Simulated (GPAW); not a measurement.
```
STM contrast on In2S2 monolayer
1.0
     3.91168    0.00000    0.00000
    -1.95584    3.38762    0.00000
     0.00000    0.00000   19.17650
S In
2 2
Direct
  0.33333 0.66667 0.36503
  0.33333 0.66667 0.63497
  0.00000 0.00000 0.42648
  0.00000 0.00000 0.57352
# method: GPAW, PAW setups; slab in vacuum (and 1 further level or step)
# program: GPAW 26.7.0
# settings of one run: mode pw, cutoff 400 eV, PBE, k mesh (9, 9), fermi-dirac smearing, smearing width 0.05 eV, nbands 160, dipole on, probe 4.8 Å, height 3.5 Å, vac 7 Å, STM (-0.5, 0.5) V
# cost: 3 runs, 20 min in all on 1 thread of Arm Neoverse N1, shared host (the runs of this entry)
# notes: The layer’s cell and atoms come from the relaxation; spin-orbit coupling and temperature are left out.
# work function, both faces (Fermi level placed in the gap by the smearing): 5.45 eV
# ionisation energy from the upper face (highest filled level on the mesh): 6.36 eV
# electron affinity from the upper face (lowest empty Kohn-Sham level on the mesh): 4.67 eV
# dipole along the normal: -3.5e-4 e Å
```

[Logs are printed without paths, hosts, clocks, repeated set-up lines and the standing remarks that a program may print on its own settings, such as how far it seeks lower states.]

[Hosts, paths, dates, database ids (printed as entryN), source tags and the programs' standing remarks are cut or masked in the printed files.]
